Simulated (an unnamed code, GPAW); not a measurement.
# Ballistic transport through a Nb chain with one O atom in line, from relaxation to T(E)

Aim: the conductance of a Nb chain with one O atom in line after relaxation, and whether geometry, basis or functional moves it most.

Program: GPAW 26.7.0 and the unnamed code. Level of theory: unnamed-code plane waves; relaxation of the junction with the lead ends held, in the first sound run; inputs show where later runs differ. Results are calculated unless marked as measured.

Most raw output is cut from this account.

## 1. Starting point

The cell holds 17 atoms: 16 Nb and 1 O. Cell: a = 9.000 Å, b = 9.000 Å, c = 38.489 Å, α = 90.0°, β = 90.0°, γ = 90.0°. Regions: left lead, 8 atoms (8 Nb); channel, 1 atom (1 O); right lead, 8 atoms (8 Nb). Vacuum lies along a and b. The structure is stacked along c, and the current runs across the ab planes.

## 2. Relaxation

Transmission follows bond lengths closely, so the atoms between the held lead ends are relaxed first, from a slightly shaken start that lets symmetry break.

input.yaml reads:

```yaml
crystal:
  lattice:
    - [9.0, 0.0, 0.0]
    - [0.0, 9.0, 0.0]
    - [0.0, 0.0, 38.4888]
  atoms:
    - { symbol: Nb, position: [0.5, 0.5, 0.0305283615] }
    - { symbol: Nb, position: [0.5, 0.5, 0.0915850845] }
    - { symbol: Nb, position: [0.5, 0.5, 0.1526418075] }
    - { symbol: Nb, position: [0.5, 0.5, 0.2136985305] }
    - { symbol: Nb, position: [0.5, 0.5, 0.2747552535] }
    - { symbol: Nb, position: [0.5, 0.5, 0.3358119765] }
    - { symbol: Nb, position: [0.5036708748, 0.5011281043, 0.39644782] }
    - { symbol: Nb, position: [0.4957991938, 0.4936845958, 0.45793995] }
    - { symbol: O, position: [0.4972981097, 0.4970928135, 0.4998269864] }
    - { symbol: Nb, position: [0.4998271799, 0.4924107239, 0.5427956808] }
    - { symbol: Nb, position: [0.493243848, 0.506198747, 0.6035916174] }
    - { symbol: Nb, position: [0.5, 0.5, 0.6641880235] }
    - { symbol: Nb, position: [0.5, 0.5, 0.7252447465] }
    - { symbol: Nb, position: [0.5, 0.5, 0.7863014695] }
    - { symbol: Nb, position: [0.5, 0.5, 0.8473581925] }
    - { symbol: Nb, position: [0.5, 0.5, 0.9084149155] }
    - { symbol: Nb, position: [0.5, 0.5, 0.9694716385] }
kpoints:
  mp_grid: { grid: [1, 1, 2] }
hamiltonian:
  xc: pbe
scf:
  occupations: { method: fermi_dirac, width: 0.1 }
relax:
  f_tol: 0.03
  max_steps: 80
  constraints: [{ sites: [0, 1, 2, 3, 4, 5, 11, 12, 13, 14, 15, 16] }]
```

The run is started by

```console
> dft run input.yaml --threads 4 --pin off --max-ram 8192MiB --backend cpu --events-out ev --progress --plain --runs-dir out
```

Run time: 2.7 min. Hardware: 4 threads of Intel Xeon 6975P-C (Granite Rapids), shared host; peak memory 4.1 GiB; 10 min of CPU time.

Relaxation path:

| step | energy less that of the first step (eV) | largest force component (eV/Å) |
| --- | --- | --- |
| 1 | 0.0000 | 14.8011 |
| 2 | -2.8620 | 5.5788 |
| 3 | -3.7774 | 2.3019 |
| 4 | -4.1935 | 0.6923 |
| 5 | -4.5064 | 0.6535 |
| 6 | -4.7118 | 0.8411 |
| 7 | -4.8989 | 1.0184 |
| 8 | -5.1187 | 1.0347 |
| 9 | -5.3284 | 1.0303 |
| 10 | -5.4997 | 1.0807 |
| 11 | -5.6704 | 0.8122 |
| 12 | -5.7898 | 0.6223 |
| 13 | -5.8690 | 0.3714 |
| 14 | -5.8926 | 0.3968 |
| 15 | -5.8955 | 0.2112 |
| 16 | -5.9083 | 0.1063 |
| 17 | -5.9096 | 0.0435 |
| 18 | -5.9103 | 0.0178 |
| 19 | -5.9105 | 0.0247 |

The atoms that moved most (Å):

| atom | dx | dy | dz | length |
| --- | --- | --- | --- | --- |
| Nb11 | -0.919 | 1.349 | 0.797 | 1.817 |
| O9 | -0.296 | 0.535 | 1.559 | 1.674 |
| Nb10 | 0.094 | 0.011 | 1.622 | 1.624 |
| Nb7 | -0.192 | 0.249 | 1.357 | 1.393 |
| Nb8 | -0.219 | 0.466 | 1.008 | 1.132 |

This step gave:

```
free energy         : -73337.6265 eV
smearing term TS    : 1.510 eV
symmetry operations : 1
```

The relaxation lowered the energy of the cell by 5.91 eV.

## 3. Plane waves, PBE

Plane waves give the reference curve, free of the bias of atom-centred orbitals.

This step: unnamed-code plane waves; Landauer transmission by layers, zero bias (unnamed code).

input.yaml reads:

```yaml
crystal:
  lattice:
    - [9.0, 0.0, 0.0]
    - [0.0, 9.0, 0.0]
    - [0.0, 0.0, 38.4888]
  atoms:
    - { symbol: Nb, position: [0.5, 0.5, 0.0305283615] }
    - { symbol: Nb, position: [0.5, 0.5, 0.0915850845] }
    - { symbol: Nb, position: [0.5, 0.5, 0.1526418075] }
    - { symbol: Nb, position: [0.5, 0.5, 0.2136985305] }
    - { symbol: Nb, position: [0.5, 0.5, 0.2747552535] }
    - { symbol: Nb, position: [0.5, 0.5, 0.3358119765] }
    - { symbol: Nb, position: [0.48229045, 0.5287456498, 0.4317012415] }
    - { symbol: Nb, position: [0.4714530648, 0.5454109944, 0.4841421539] }
    - { symbol: O, position: [0.4643852854, 0.55657976, 0.540321816] }
    - { symbol: Nb, position: [0.5102349314, 0.493662814, 0.584929917] }
    - { symbol: Nb, position: [0.3910975021, 0.6561166723, 0.6243081938] }
    - { symbol: Nb, position: [0.5, 0.5, 0.6641880235] }
    - { symbol: Nb, position: [0.5, 0.5, 0.7252447465] }
    - { symbol: Nb, position: [0.5, 0.5, 0.7863014695] }
    - { symbol: Nb, position: [0.5, 0.5, 0.8473581925] }
    - { symbol: Nb, position: [0.5, 0.5, 0.9084149155] }
    - { symbol: Nb, position: [0.5, 0.5, 0.9694716385] }
kpoints:
  mp_grid: { grid: [1, 1, 2] }
hamiltonian:
  xc: pbe
scf:
  occupations: { method: fermi_dirac, width: 0.1 }
output:
  transmission:
    leads: [[0, 1]]
    e_range: [-2, 2]
    de: 0.025
    kmesh: [1, 1]
    reduced_basis: true
  write_potential: true
  write_density: true
  volumetric_format: npy
  elf: true
```

Elapsed: 3.3 min, on 4 threads; peak memory 4.2 GiB.

This step gave:

```yaml
free_energy: -73337.6272 eV
lead_level: 0 eV from the Fermi level
transmission_at_the_fermi_level_one_spin: 0.2166
open_channels_of_the_lead_at_the_fermi_level_one_spin: 6
step_of_the_potential_along_the_lead: 13.1 meV
offset_of_the_lead: 0 Å
filling_of_the_lead_less_its_bulk_value_in_size: 24.7 meV
conductance: 0.2466 G₀
```

One spin. Table of transmission, zone mean by energy, zero at the Fermi level:

| energy (eV) | transmission, zone mean |
| --- | --- |
| -2.000 | 0.00761 |
| -1.900 | 0.0142 |
| -1.800 | 0.0349 |
| -1.700 | 0.137 |
| -1.600 | 0.883 |
| -1.500 | 0.113 |
| -1.400 | 0.0730 |
| -1.300 | 0.0375 |
| -1.200 | 0.632 |
| -1.100 | 0.0283 |
| -1.000 | 0.0212 |
| -0.900 | 0.0296 |
| -0.800 | 0.0576 |
| -0.700 | 0.123 |
| -0.600 | 0.170 |
| -0.500 | 0.139 |
| -0.400 | 0.172 |
| -0.300 | 0.169 |
| -0.200 | 0.176 |
| -0.100 | 0.198 |
| -0.050 | 0.453 |
| 0.000 | 0.217 |
| 0.100 | 0.235 |
| 0.200 | 0.261 |
| 0.300 | 0.287 |
| 0.400 | 0.336 |
| 0.500 | 0.429 |
| 0.600 | 0.503 |
| 0.650 | 0.529 |
| 0.700 | 0.509 |
| 0.800 | 0.353 |
| 0.900 | 0.245 |
| 1.000 | 0.233 |
| 1.100 | 0.294 |
| 1.200 | 0.429 |
| 1.300 | 0.583 |
| 1.350 | 0.615 |
| 1.400 | 0.602 |
| 1.500 | 0.505 |
| 1.600 | 0.421 |
| 1.700 | 0.388 |
| 1.800 | 0.418 |
| 1.900 | 0.529 |
| 2.000 | 0.874 |

One spin. Open channels, zone mean against energy, zero at the Fermi level:

| energy (eV) | open channels, zone mean |
| --- | --- |
| -2.000 | 3 |
| -1.900 | 3 |
| -1.800 | 3 |
| -1.700 | 3 |
| -1.600 | 3 |
| -1.500 | 3 |
| -1.400 | 4 |
| -1.300 | 4 |
| -1.200 | 4 |
| -1.100 | 4 |
| -1.000 | 4 |
| -0.900 | 4 |
| -0.800 | 4 |
| -0.700 | 4 |
| -0.600 | 4 |
| -0.500 | 4 |
| -0.400 | 4 |
| -0.300 | 6 |
| -0.200 | 6 |
| -0.100 | 6 |
| 0.000 | 6 |
| 0.100 | 6 |
| 0.200 | 6 |
| 0.300 | 6 |
| 0.400 | 6 |
| 0.500 | 6 |
| 0.600 | 6 |
| 0.700 | 6 |
| 0.800 | 6 |
| 0.900 | 6 |
| 1.000 | 6 |
| 1.100 | 6 |
| 1.200 | 6 |
| 1.300 | 6 |
| 1.400 | 6 |
| 1.500 | 6 |
| 1.600 | 6 |
| 1.700 | 6 |
| 1.800 | 4 |
| 1.900 | 4 |
| 2.000 | 2 |

Crystal 0, spin -, k parallel (0, 0); distinct values, listed up to 1.5 1/Å. Table of Im kz of the slowest decaying states by energy, zero at the Fermi level:

| energy (eV) | decay 1 (Å⁻¹) | decay 2 (Å⁻¹) | decay 3 (Å⁻¹) | decay 4 (Å⁻¹) |
| --- | --- | --- | --- | --- |
| -2.000 | 0.408 | 0.771 | 0.775 | 1.12 |
| -1.800 | 0.330 | 0.725 | 0.729 | 1.09 |
| -1.600 | 0.227 | 0.675 | 0.679 | 1.07 |
| -1.400 | 0.619 | 0.623 | 1.04 | 1.04 |
| -1.200 | 0.557 | 0.561 | 1.01 | 1.02 |
| -1.000 | 0.486 | 0.490 | 0.987 | 0.988 |
| -0.800 | 0.400 | 0.405 | 0.959 | 0.959 |
| -0.600 | 0.286 | 0.293 | 0.930 | 0.930 |
| -0.400 | 0.0396 | 0.0737 | 0.899 | 0.900 |
| -0.200 | 0.867 | 0.868 | 1.02 | 1.14 |
| 0.000 | 0.834 | 0.835 | 0.991 | 1.12 |
| 0.200 | 0.799 | 0.800 | 0.964 | 1.09 |
| 0.400 | 0.762 | 0.763 | 0.936 | 1.07 |
| 0.600 | 0.723 | 0.723 | 0.907 | 1.04 |
| 0.800 | 0.680 | 0.680 | 0.877 | 1.02 |
| 1.000 | 0.633 | 0.633 | 0.846 | 0.990 |
| 1.200 | 0.580 | 0.580 | 0.814 | 0.962 |
| 1.400 | 0.516 | 0.517 | 0.781 | 0.933 |
| 1.600 | 0.432 | 0.433 | 0.746 | 0.903 |
| 1.800 | 0.214 | 0.215 | 0.710 | 0.872 |
| 2.000 | 0.140 | 0.140 | 0.277 | 0.277 |

Crystal 0, spin -, k parallel (0, 0). The Re kz of states that move upwards by energy, zero at the Fermi level:

| energy (eV) | channel 1 (Å⁻¹) | channel 2 (Å⁻¹) | channel 3 (Å⁻¹) | channel 4 (Å⁻¹) | channel 5 (Å⁻¹) | channel 6 (Å⁻¹) |
| --- | --- | --- | --- | --- | --- | --- |
| -2.000 | -1.02 | -1.02 | 0.301 | - | - | - |
| -1.800 | -0.971 | -0.971 | 0.327 | - | - | - |
| -1.600 | -0.924 | -0.924 | 0.351 | - | - | - |
| -1.400 | -0.881 | -0.881 | 0.0798 | 0.373 | - | - |
| -1.200 | -0.841 | -0.841 | 0.254 | 0.395 | - | - |
| -1.000 | -0.803 | -0.803 | 0.351 | 0.416 | - | - |
| -0.800 | -0.766 | -0.766 | 0.426 | 0.437 | - | - |
| -0.600 | -0.731 | -0.731 | 0.456 | 0.491 | - | - |
| -0.400 | -0.697 | -0.697 | 0.475 | 0.548 | - | - |
| -0.200 | -0.663 | -0.663 | 0.278 | 0.285 | 0.494 | 0.600 |
| 0.000 | -0.630 | -0.630 | 0.404 | 0.408 | 0.512 | 0.649 |
| 0.200 | -0.597 | -0.597 | 0.503 | 0.506 | 0.530 | 0.694 |
| 0.400 | -0.563 | -0.563 | 0.548 | 0.589 | 0.591 | 0.737 |
| 0.600 | -0.528 | -0.528 | 0.565 | 0.667 | 0.669 | 0.778 |
| 0.800 | -0.491 | -0.491 | 0.582 | 0.742 | 0.744 | 0.818 |
| 1.000 | -0.452 | -0.452 | 0.599 | 0.816 | 0.817 | 0.856 |
| 1.200 | -0.407 | -0.407 | 0.616 | 0.890 | 0.891 | 0.893 |
| 1.400 | -0.353 | -0.353 | 0.633 | 0.930 | 0.969 | 0.970 |
| 1.600 | -0.272 | -0.272 | 0.649 | 0.966 | 1.06 | 1.06 |
| 1.800 | 0.666 | 1.00 | 1.17 | 1.17 | - | - |
| 2.000 | 0.682 | 1.04 | - | - | - | - |

The electrostatic potential energy of an electron (with the applied field's), less the Fermi level, planar mean oscillates, so the rows of the table below give means over windows of 1 Å about each position, cut where the curve ends. Its first 14 maxima inside the range that stand out by 2 % of the span (Å: eV): 2.3: 3.65, 4.7: 3.63, 7.0: 3.66, 9.4: 3.60, 11.7: 3.69, 14.8: 3.89, 17.7: 3.30, 20.1: 3.58, 21.4: 3.22, 23.2: 1.58, 24.8: 1.78, 26.8: 3.41, 29.1: 3.56, 31.5: 3.61. Its first 14 minima: 1.1: 1.50, 3.6: 1.49, 5.8: 1.50, 8.3: 1.48, 10.5: 1.50, 13.0: 1.29, 16.5: 1.36, 18.7: 1.25, 20.8: 3.01, 22.5: 0.861, 23.9: 0.873, 25.5: 1.06, 27.9: 1.34, 30.2: 1.45.

Table of electrostatic potential energy of an electron (with the applied field's), less the Fermi level, planar mean by z; means over each step:

z (Å), electrostatic potential energy of an electron (with the applied field's), less the Fermi level, planar mean (eV) and a bar from the least value:
```
        0       3.37 #########################
        1       1.93 #########
        2       3.09 ######################
        3       2.51 ################
        4       2.39 ##############
        5       3.14 #######################
        6       1.89 #########
        7       3.40 ##########################
        8       1.98 ##########
        9       2.95 #####################
       10       2.58 #################
       11       2.34 ##############
       12       3.23 ########################
       13       1.64 ######
       14       3.32 #########################
       15       3.79 ##############################
       16       2.46 ###############
       17       2.12 ###########
       18       2.55 ################
       19       1.85 ########
       20       3.37 #########################
       21       3.11 ######################
       22       1.95 ##########
       23       1.26 ##
       24       1.09 
       25       1.48 ####
       26       2.01 ##########
       27       3.00 #####################
       28       1.70 #######
       29       3.29 ########################
       30       1.97 ##########
       31       2.89 ####################
       32       2.67 #################
       33       2.21 ############
       34       3.26 ########################
       35       1.82 ########
       36       3.35 #########################
       37       2.10 ###########
       38       2.68 ##################
```

The valence density, planar mean oscillates, so the rows of the table below give means over windows of 2.28 Å about each position, cut where the curve ends. Its first 14 maxima inside the range that stand out by 2 % of the span (Å: e/Å³): 1.1: 0.118, 3.6: 0.117, 5.8: 0.118, 8.3: 0.117, 10.5: 0.118, 13.0: 0.117, 16.5: 0.117, 18.7: 0.118, 20.8: 0.0866, 22.5: 0.126, 24.1: 0.131, 25.5: 0.125, 27.9: 0.117, 30.2: 0.118. Its first 14 minima: 2.3: 0.0275, 4.7: 0.0268, 7.0: 0.0275, 9.4: 0.0265, 11.7: 0.0290, 14.8: 0.00739, 17.7: 0.0424, 19.8: 0.0137, 21.5: 0.0313, 23.2: 0.0723, 24.8: 0.0712, 26.8: 0.0271, 29.1: 0.0273, 31.5: 0.0273.

The valence density, planar mean by z; means over each step:

z (Å), valence density, planar mean (e/Å³) and a bar from the least value:
```
     1.14      0.070 ####################
     3.42      0.070 ####################
     5.70      0.069 ####################
     7.98      0.069 ####################
    10.26      0.069 ###################
    12.54      0.069 ###################
    14.82      0.014 
    17.10      0.079 #######################
    19.38      0.061 ################
    21.66      0.077 ######################
    23.94      0.099 ##############################
    26.22      0.071 ####################
    28.50      0.069 ###################
    30.78      0.069 ###################
    33.06      0.069 ###################
    35.34      0.069 ###################
    37.62      0.078 #######################
```

Electrostatic potential energy in the cb plane at fractional x = 0.482, with atoms of Nb and O within 0.2 Å of it. With pseudopotentials it is smooth inside the atoms' cores, unlike the true potential.

Ten even steps from '0' (-65 eV) to '9' (2 eV), each cell a mean:
```
99999999999999999999999999999999999999999999
99999999999999999999999999999999999999999999
99999999999999999999999999999999999999999999
99999999999999999999999999999999999999999999
99999999999999999999999999999999999999999999
99999999999999999999999999999999988899999999
99999999999999999999999999999999877789999999
99999999999999999988889999999999865679999999
99988899999986678864578998899988865678889999
98755789999852136620037853478667877776557887
87300379999720004400017842265212688863004775
76100168999720004510037864573000489850001673
76200168999841136753368998884000489861002673
88522589999976678887789999986323689975235886
99877899999998899999999999998777899988778998
99999999999999999999999999999988999999999999
99999999999999999999999999999999999999999999
99999999999999999999999999999999999999999999
99999999999999999999999999999999999999999999
99999999999999999999999999999999999999999999
99999999999999999999999999999999999999999999
99999999999999999999999999999999999999999999
99999999999999999999999999999999999999999999
99999999999999999999999999999999999999999999
```
Columns run along c (16.0 Å, from fractional 0.30 to 0.72 of the cell; values clipped at the 3rd and 97th percentile), rows up along b (9.0 Å). Atoms in or near the plane, at fractional coordinates: Nb at (0.34, 0.50), Nb at (0.43, 0.53), Nb at (0.48, 0.55), O at (0.54, 0.56), Nb at (0.66, 0.50).

ELF in the cb plane at fractional x = 0.482, with atoms of Nb and O within 0.2 Å of it. It is the smooth field of the valence electrons, not physical close to the nuclei.

Ten even steps from '0' (0.00) to '9' (0.80), each cell a mean:
```
00000000000000000000000000000000000000000000
00000000000000111111000000000000000000000000
11000000000001123321000000000010000000000000
22110000000001245432100000000111000000111000
33321111110011356642100000000121100001122111
55421112221111367642100000001232111112333332
66421123432111357631100122211343234323554443
76421124552111246532210257631255356544544553
65321124662234444457741499972245455544423453
44466423663379874588982698983356544335654444
44789843663486584584683696884788544447887446
35865953673486585487882599966868635458568437
34877953673379875468861379836878624458788437
44688733673245545543320145414898414337886335
54333223564111136642110012112443114322343442
66311113553111136763210000112211024411112452
76421123442111246764210000112211124321013453
66421112221101135653210000112211123211112443
44321111111000123442100000011111111110011222
22211000000000112221100000001111111000001111
11110000000000011111000000000000000000000000
00000000000000000000000000000000000000000000
00000000000000000000000000000000000000000000
00000000000000000000000000000000000000000000
```
Columns run along c (16.0 Å, from fractional 0.30 to 0.72 of the cell), rows up along b (9.0 Å). Atoms in or near the plane, at fractional coordinates: Nb at (0.34, 0.50), Nb at (0.43, 0.53), Nb at (0.48, 0.55), O at (0.54, 0.56), Nb at (0.66, 0.50).

Valence density in the cb plane at fractional x = 0.482, with atoms of Nb and O within 0.2 Å of it. It is the smooth field of the valence electrons, not physical close to the nuclei.

Ten steps, logarithmic in the rise over the least value, from '0' (0.0 e/Å³) to '9' (6.0 e/Å³), each cell a mean:
```
00000000000000000000000000000000000000000000
00000000000000000000000000000000000000000000
00000000000000000000000000000000000000000000
00000000000000000000000000000000000000000000
00000000000000000000000000000000111110000000
00000000000000000000000000000011122221100000
00000000000001111111110001100112345432211100
11111110000112223333321122221123456653321111
22333211111245554467653356543334566654433222
34566532112478876689974579864566555556665434
55799753222589997799985589976888654468987557
56899863222589997789985578867999744468998658
56899853222478886577763345557999743468998557
44678642111245654444431122335787532346886445
33444321111122222222110011123454222223443333
22222111000001111111000000011221111111122211
11110000000000000000000000000000000000001111
00000000000000000000000000000000000000000000
00000000000000000000000000000000000000000000
00000000000000000000000000000000000000000000
00000000000000000000000000000000000000000000
00000000000000000000000000000000000000000000
00000000000000000000000000000000000000000000
00000000000000000000000000000000000000000000
```
Columns run along c (16.0 Å, from fractional 0.30 to 0.72 of the cell), rows up along b (9.0 Å). Atoms in or near the plane, at fractional coordinates: Nb at (0.34, 0.50), Nb at (0.43, 0.53), Nb at (0.48, 0.55), O at (0.54, 0.56), Nb at (0.66, 0.50).

The largest of the program's own error estimates on the conductance is 49 %. T at the Fermi level is 0.217 of 6 open channels a spin.

(Continued in part 2 of 3.)

[Logs are printed without paths, hosts, clocks, repeated set-up lines and the standing remarks that a program may print on its own settings, such as how far it seeks lower states.]

[Hosts, paths, dates, database ids (printed as entryN), source tags and the programs' standing remarks are cut or masked in the printed files.]
